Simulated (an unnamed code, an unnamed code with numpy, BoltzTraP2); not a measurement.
# Strain and the band edges of LaAuSe2 (invented, alpha-NaFeO2 type), part 2 of 2

What does a small strain do to the gap and valleys of LaAuSe2 (invented, alpha-NaFeO2 type)? The cell was relaxed beforehand at this level; its volume lies 19.2 % under that of the starting entry.

unnamed code; DFT PBEsol, scalar-relativistic, plane waves, PAW.

So far. Step 5 (Strained cell: uniform, -0.5 %): The pressure is 1.20 GPa.

**7. Strained cell: along x, -0.5 %**

The same strain reversed: the difference of the two runs gives the linear term.

The cell differs from the one that the last finished run ended in (γ 42.3 → 41.9°; other edges change by under 0.2 %).

Input file input.yaml:

```yaml
crystal:
  lattice:
    - [2.2077808704, 1.28106809, 5.6167296463]
    - [-2.2077808704, 1.28106809, 5.6167296463]
    - [0.0, -2.5621365729, 5.6167295566]
  atoms:
    - { symbol: Au, position: [1.0, 0.0, 0.0] }
    - { symbol: La, position: [0.5, 0.5, 0.5] }
    - { symbol: Se, position: [0.2566485223, 0.2566485223, 0.2566485223] }
    - { symbol: Se, position: [0.7433514777, 0.7433514777, 0.7433514777] }
kpoints:
  mp_grid: { grid: [6, 6, 6] }
hamiltonian:
  xc: pbesol
scf:
  occupations: { method: gaussian, width: 0.01 }
  n_extra_bands: 7
output:
  forces: true
  stress: true
  eigenvalues: true
  eigenstates:
    kpoints:
      - [0.0, 0.0, 0.0]
      - [-0.226682008, -0.226682008, -0.443729499]
      - [-0.226682008, -0.443729499, -0.226682008]
      - [-0.443729499, -0.226682008, -0.226682008]
      - [0.0, -0.226143239, 0.226143239]
      - [-0.226143239, 0.0, 0.226143239]
      - [-0.226143239, 0.226143239, 0.0]
      - [-0.249010009, 0.5, 0.249026649]
      - [-0.249010009, 0.249026649, 0.5]
      - [0.5, -0.249010009, 0.249026649]
  write_potential: true
  volumetric_format: npy
relax:
  adjacent_minimum: "off"
  f_tol: 0.002
  max_steps: 30
```

The run is started by

```
> dft run input.yaml --threads 2 --pin off --max-ram 5120MiB --backend cpu --events-out ev --progress --plain --runs-dir out
```

Numbers of over 12 decimals in the logs are rounded to 6 here.

The log of the run:

```text
[...]
Crystal: 4 atoms, lattice volume = 95.315 Å³
Basis set: ecut = 420 eV, 1891 PW (Γ), exchange–correlation on 90×90×90 points (8 copies of the dense FFT grid, shifted against one another)
Bands: 38, of which v1, the nominal top of the filled ones, is band 31 counted from 1 (30 counted from 0)
Symmetry: 4 space group operations
[...]
--- Relaxed structure (4 steps of the walk, 4 accepted, 0 SCFs on fresh bases) ---
  F+E_penalty+E_count = -30020.95917396 eV   max|allowed force component| = 6.602e-5 eV/Å
  atoms:
    - { symbol: Au, position: [1.0, 0.0, 5.551115123125783e-17] }
    - { symbol: La, position: [0.5, 0.5, 0.5] }
    - { symbol: Se, position: [0.257549, 0.257549, 0.254803] }
    - { symbol: Se, position: [0.742451, 0.742451, 0.745197] }
[key lines of the parts left out:]
SCF converged after 3 iterations
Free energy (F): -30020.959174 eV
Fermi energy:    12.445275 eV
P = ⅓ Tr σ = 0.4453 GPa (4.453 kbar)
```

Run time: 24 s. Hardware: 2 threads of Arm Neoverse V2, shared host; peak memory 0.56 GiB.

Relaxation path:

| step | energy less that of the first step (eV) | largest force component (eV/Å) |
| --- | --- | --- |
| 1 | 0.0000 | 0.0295 |
| 2 | -0.0002 | 0.0040 |
| 3 | -0.0002 | 0.0025 |
| 4 | -0.0002 | 0.0001 |

Forces are held to the 4 operations that the run works with; a distortion that breaks them can't arise in this run.

Final coordinates:

```cif
data_structure
_symmetry_space_group_name_H-M 'P 1'
_symmetry_Int_Tables_number 1
_cell_length_a 6.1695
_cell_length_b 6.1695
_cell_length_c 6.1735
_cell_angle_alpha 42.088
_cell_angle_beta 42.088
_cell_angle_gamma 41.937
_cell_volume 95.32
loop_
_atom_site_label
_atom_site_type_symbol
_atom_site_fract_x
_atom_site_fract_y
_atom_site_fract_z
_atom_site_occupancy
Au1 Au 0.00000 0.00000 0.00000 1
La2 La 0.50000 0.50000 0.50000 1
Se3 Se 0.25755 0.25755 0.25480 1
Se4 Se 0.74245 0.74245 0.74520 1
```

From the run's Fermi level; bands 1 to 31 are filled. Levels at the listed points:

| k1 | k2 | k3 | band 29 (eV) | band 30 (eV) | band 31 (eV) | band 32 (eV) | band 33 (eV) | band 34 (eV) |
| --- | --- | --- | --- | --- | --- | --- | --- | --- |
| 0 | 0 | 0 | -1.739 | -1.719 | -0.975 | 0.3527 | 1.733 | 2.081 |
| -0.2267 | -0.2267 | -0.4437 | -1.679 | -1.647 | -1.437 | 0.4838 | 1.763 | 1.926 |
| -0.2267 | -0.4437 | -0.2267 | -1.679 | -1.653 | -1.415 | 0.4936 | 1.779 | 1.911 |
| -0.4437 | -0.2267 | -0.2267 | -1.679 | -1.653 | -1.415 | 0.4936 | 1.779 | 1.911 |
| 0 | -0.2261 | 0.2261 | -2.339 | -1.355 | -1.009 | 0.9742 | 1.721 | 1.948 |
| -0.2261 | 0 | 0.2261 | -2.339 | -1.355 | -1.009 | 0.9742 | 1.721 | 1.948 |
| -0.2261 | 0.2261 | 0 | -2.329 | -1.383 | -0.9989 | 0.9902 | 1.722 | 1.947 |
| -0.249 | 0.5 | 0.249 | -2.515 | -0.7787 | -0.2556 | 1.465 | 1.624 | 1.979 |
| -0.249 | 0.249 | 0.5 | -2.492 | -0.7447 | -0.2771 | 1.465 | 1.63 | 1.985 |
| 0.5 | -0.249 | 0.249 | -2.515 | -0.7787 | -0.2556 | 1.465 | 1.624 | 1.979 |

**8. Strained cell: along z, +0.5 %**

A stretch along z gives the potentials and stresses for that axis.

The cell differs from the one that the last finished run ended in (a 6.170 → 6.199 Å, b 6.170 → 6.199 Å, c 6.174 → 6.199 Å).

input.yaml: that of step 7 with these lines changed.

```diff
@@ -2,5 +2,5 @@
   lattice:
-    - [2.2077808704, 1.28106809, 5.6167296463]
-    - [-2.2077808704, 1.28106809, 5.6167296463]
-    - [0.0, -2.5621365729, 5.6167295566]
+    - [2.2188752466, 1.28106809, 5.6448132945]
+    - [-2.2188752466, 1.28106809, 5.6448132945]
+    - [0.0, -2.5621365729, 5.6448132044]
   atoms:
```

The log of the run:

```text
[...]
Crystal: 4 atoms, lattice volume = 96.273 Å³
Basis set: ecut = 420 eV, 1915 PW (Γ), exchange–correlation on 90×90×90 points (8 copies of the dense FFT grid, shifted against one another)
Bands: 38, of which v1, the nominal top of the filled ones, is band 31 counted from 1 (30 counted from 0)
Symmetry: 12 space group operations
[...]
--- Relaxed structure (3 steps of the walk, 2 accepted, 0 SCFs on fresh bases) ---
  F+E_penalty+E_count = -30020.95953370 eV   max|allowed force component| = 2.986e-5 eV/Å
  atoms:
    - { symbol: Au, position: [1.0, 5.551115123125783e-17, 0.0] }
    - { symbol: La, position: [0.500000, 0.500000, 0.5] }
    - { symbol: Se, position: [0.256499, 0.256499, 0.256499] }
    - { symbol: Se, position: [0.743501, 0.743501, 0.743501] }
[key lines of the parts left out:]
SCF converged after 5 iterations
Free energy (F): -30020.959534 eV
Fermi energy:    12.246802 eV
P = ⅓ Tr σ = -0.2769 GPa (-2.769 kbar)
```

Run time: 12 s. Hardware: 2 threads; peak memory 0.49 GiB.

From the run's Fermi level; bands 1 to 31 are filled. Levels at the listed points:

| k1 | k2 | k3 | band 29 (eV) | band 30 (eV) | band 31 (eV) | band 32 (eV) | band 33 (eV) | band 34 (eV) |
| --- | --- | --- | --- | --- | --- | --- | --- | --- |
| 0 | 0 | 0 | -1.693 | -1.693 | -0.9459 | 0.3485 | 1.755 | 2.122 |
| -0.2267 | -0.2267 | -0.4437 | -1.634 | -1.625 | -1.393 | 0.5126 | 1.789 | 1.931 |
| -0.2267 | -0.4437 | -0.2267 | -1.634 | -1.625 | -1.393 | 0.5126 | 1.789 | 1.931 |
| -0.4437 | -0.2267 | -0.2267 | -1.634 | -1.625 | -1.393 | 0.5126 | 1.789 | 1.931 |
| 0 | -0.2261 | 0.2261 | -2.284 | -1.34 | -0.9784 | 0.996 | 1.737 | 1.954 |
| -0.2261 | 0 | 0.2261 | -2.284 | -1.34 | -0.9784 | 0.996 | 1.737 | 1.954 |
| -0.2261 | 0.2261 | 0 | -2.284 | -1.34 | -0.9784 | 0.996 | 1.737 | 1.954 |
| -0.249 | 0.5 | 0.249 | -2.463 | -0.749 | -0.2503 | 1.495 | 1.638 | 1.982 |
| -0.249 | 0.249 | 0.5 | -2.463 | -0.749 | -0.2503 | 1.495 | 1.638 | 1.982 |
| 0.5 | -0.249 | 0.249 | -2.463 | -0.749 | -0.2503 | 1.495 | 1.638 | 1.982 |

**9. Strained cell: along z, -0.5 %**

The opposite sign, so that central differences cancel the even orders.

The cell differs from the one that the last finished run ended in (a 6.199 → 6.148 Å, b 6.199 → 6.148 Å, c 6.199 → 6.148 Å, α 41.9 → 42.3°, β 41.9 → 42.3°, γ 41.9 → 42.3°).

input.yaml: that of step 8 with these lines changed.

```diff
@@ -2,5 +2,5 @@
   lattice:
-    - [2.2188752466, 1.28106809, 5.6448132945]
-    - [-2.2188752466, 1.28106809, 5.6448132945]
-    - [0.0, -2.5621365729, 5.6448132044]
+    - [2.2188752466, 1.28106809, 5.588645998]
+    - [-2.2188752466, 1.28106809, 5.588645998]
+    - [0.0, -2.5621365729, 5.5886459089]
   atoms:
```

The log of the run:

```text
[...]
Crystal: 4 atoms, lattice volume = 95.315 Å³
Basis set: ecut = 420 eV, 1873 PW (Γ), exchange–correlation on 90×90×90 points (8 copies of the dense FFT grid, shifted against one another)
Bands: 38, of which v1, the nominal top of the filled ones, is band 31 counted from 1 (30 counted from 0)
Symmetry: 12 space group operations
[...]
--- Relaxed structure (2 steps of the walk, 2 accepted, 0 SCFs on fresh bases) ---
  F+E_penalty+E_count = -30020.95949294 eV   max|allowed force component| = 1.505e-3 eV/Å
  atoms:
    - { symbol: Au, position: [1.0, 5.551115123125783e-17, 0.0] }
    - { symbol: La, position: [0.500000, 0.500000, 0.500000] }
    - { symbol: Se, position: [0.2566485223, 0.2566485223, 0.256649] }
    - { symbol: Se, position: [0.7433514777, 0.7433514777, 0.743351] }
[key lines of the parts left out:]
SCF converged after 2 iterations
Free energy (F): -30020.959493 eV
Fermi energy:    12.425593 eV
P = ⅓ Tr σ = 0.3130 GPa (3.130 kbar)
```

Wall time 6.9 s (2 threads); peak memory 0.49 GiB; 13 s of CPU time.

From the run's Fermi level; bands 1 to 31 are filled. Levels at the listed points:

| k1 | k2 | k3 | band 29 (eV) | band 30 (eV) | band 31 (eV) | band 32 (eV) | band 33 (eV) | band 34 (eV) |
| --- | --- | --- | --- | --- | --- | --- | --- | --- |
| 0 | 0 | 0 | -1.712 | -1.712 | -0.9427 | 0.3497 | 1.75 | 2.121 |
| -0.2267 | -0.2267 | -0.4437 | -1.655 | -1.647 | -1.383 | 0.4909 | 1.797 | 1.931 |
| -0.2267 | -0.4437 | -0.2267 | -1.655 | -1.647 | -1.383 | 0.4909 | 1.797 | 1.931 |
| -0.4437 | -0.2267 | -0.2267 | -1.655 | -1.647 | -1.383 | 0.4909 | 1.797 | 1.931 |
| 0 | -0.2261 | 0.2261 | -2.327 | -1.349 | -0.9865 | 0.9876 | 1.741 | 1.964 |
| -0.2261 | 0 | 0.2261 | -2.327 | -1.349 | -0.9865 | 0.9876 | 1.741 | 1.964 |
| -0.2261 | 0.2261 | 0 | -2.327 | -1.349 | -0.9865 | 0.9876 | 1.741 | 1.964 |
| -0.249 | 0.5 | 0.249 | -2.474 | -0.7553 | -0.2439 | 1.486 | 1.63 | 2.009 |
| -0.249 | 0.249 | 0.5 | -2.474 | -0.7553 | -0.2439 | 1.486 | 1.63 | 2.009 |
| 0.5 | -0.249 | 0.249 | -2.474 | -0.7553 | -0.2439 | 1.486 | 1.63 | 2.009 |

**10. Deformation potentials**

Levels of different cells share no zero. Differences between bands need none; single edges are taken against the potential at the nuclei and a deep semicore band.

This step: DFT PBEsol, scalar-relativistic, plane waves, PAW (unnamed code with numpy post-processing).

Numbers from this step:

```yaml
conduction_volume_potential: -7.133 eV, from the deepest semicore band
valence_volume_potential: -4.811 eV, from the deepest semicore band
longitudinal_constants: 94.2, 94.2, 59 GPa, along x, y and z of the run's Cartesian frame, ions relaxed
modulus_for_uniform_scaling_voigt: 76.2 GPa
bulk_modulus: 59 GPa
volume_deformation_potential_of_the_gap: -2.322 eV, dE_gap/dlnV
pressure_coefficient_of_the_gap: -8.8 meV/GPa
```

Central differences at +-0.005; hydro per unit volume strain; mean over a degenerate set; potential at the nuclei: smooth potential under a Gaussian of 0.2 Å, mean over atoms; neither reference gives absolute potentials. Deformation, by row:

| strain | band | point | kx (Å⁻¹) | ky (Å⁻¹) | kz (Å⁻¹) | dE/d(strain), from the electrostatic potential at the nuclei (eV) | the same from the deepest semicore band (eV) | lowest branch less the mean (eV) | highest branch less the mean (eV) |
| --- | --- | --- | --- | --- | --- | --- | --- | --- | --- |
| hydro | conduction | Γ | 0 | 0 | 0 | -4.545 | -7.133 | - | - |
| hydro | conduction | (0.23,0.23,0.44) | 0 | 0.355 | -0.335 | -1.756 | -4.344 | - | - |
| hydro | conduction | Γ-S_0 0.64 | 0.32 | -0.555 | 0 | -2.123 | -4.712 | - | - |
| hydro | valence | (-0.75,-0.5,-0.25) | 0.355 | 0.615 | -0.559 | -2.223 | -4.811 | - | - |
| xx | conduction | Γ | 0 | 0 | 0 | -5.883 | -8.193 | - | - |
| xx | conduction | (0.23,0.23,0.44) | 0 | 0.355 | -0.335 | -1.452 | -3.762 | - | - |
| xx | conduction | (0.23,0.23,0.44) | 0.307 | -0.177 | -0.335 | -3.525 | -5.835 | - | - |
| xx | conduction | Γ-S_0 0.64 | 0.32 | -0.555 | 0 | -1.508 | -3.818 | - | - |
| xx | conduction | Γ-S_0 0.64 | -0.64 | 0 | 0 | -5.031 | -7.341 | - | - |
| xx | valence | (-0.75,-0.5,-0.25) | 0.355 | 0.615 | -0.559 | -3.53 | -5.84 | - | - |
| xx | valence | (-0.75,-0.5,-0.25) | 0.711 | 0 | -0.559 | 0.721 | -1.589 | - | - |
| zz | conduction | Γ | 0 | 0 | 0 | -1.801 | -4.928 | - | - |
| zz | conduction | (0.23,0.23,0.44) | 0 | 0.355 | -0.335 | 0.49 | -2.637 | - | - |
| zz | conduction | Γ-S_0 0.64 | 0.32 | -0.555 | 0 | -0.84 | -3.967 | - | - |
| zz | valence | (-0.75,-0.5,-0.25) | 0.355 | 0.615 | -0.559 | -2.324 | -5.451 | - | - |

One per cent more volume, by uniform scaling, moves the gap of 0.60 eV by -23 meV.

**11. What came out**

```json
{
 "conduction volume potential": "-7.133 eV, from the deepest semicore band",
 "valence volume potential": "-4.811 eV, from the deepest semicore band",
 "longitudinal constants": "94.2, 94.2, 59 GPa, along x, y and z of the run's Cartesian frame, ions relaxed",
 "modulus for uniform scaling (Voigt)": "76.2 GPa",
 "bulk modulus": "59 GPa",
 "volume deformation potential of the gap": "-2.322 eV, dE_gap/dlnV",
 "pressure coefficient of the gap": "-8.8 meV/GPa"
}
```

In words: The gap changes by -2.32 eV per unit of uniform volume strain, and by -9 meV per GPa of hydrostatic pressure. Uniform shrinking of the cell opens the gap. Pressure strains the axes unevenly, the soft one most, so the pressure coefficient follows from the strain along each axis and is not the volume potential over the bulk modulus. Differences between bands need no reference. Shifts of a single edge depend on the reference, and neither one used here is absolute. Spin–orbit coupling is left out, which can shift and split bands of the heavier elements. The structure was built on a prototype and is not known to exist; its stability against other structures was not tested. A zone-centre mode is imaginary: this structure is unstable and would distort. An elastic constant combination is negative: this structure is mechanically unstable. Below cubic symmetry pressure strains the axes unequally, so the pressure coefficient is built from the potentials along the axes and differs from −a/B.

[Launcher and loader lines and one remark on files are left out of these logs.]

[Logs are printed without paths, hosts, clocks, repeated set-up lines and the standing remarks that a program may print on its own settings, such as how far it seeks lower states.]

[Hosts, paths, dates, database ids (printed as entryN), source tags and the programs' standing remarks are cut or masked in the printed files.]
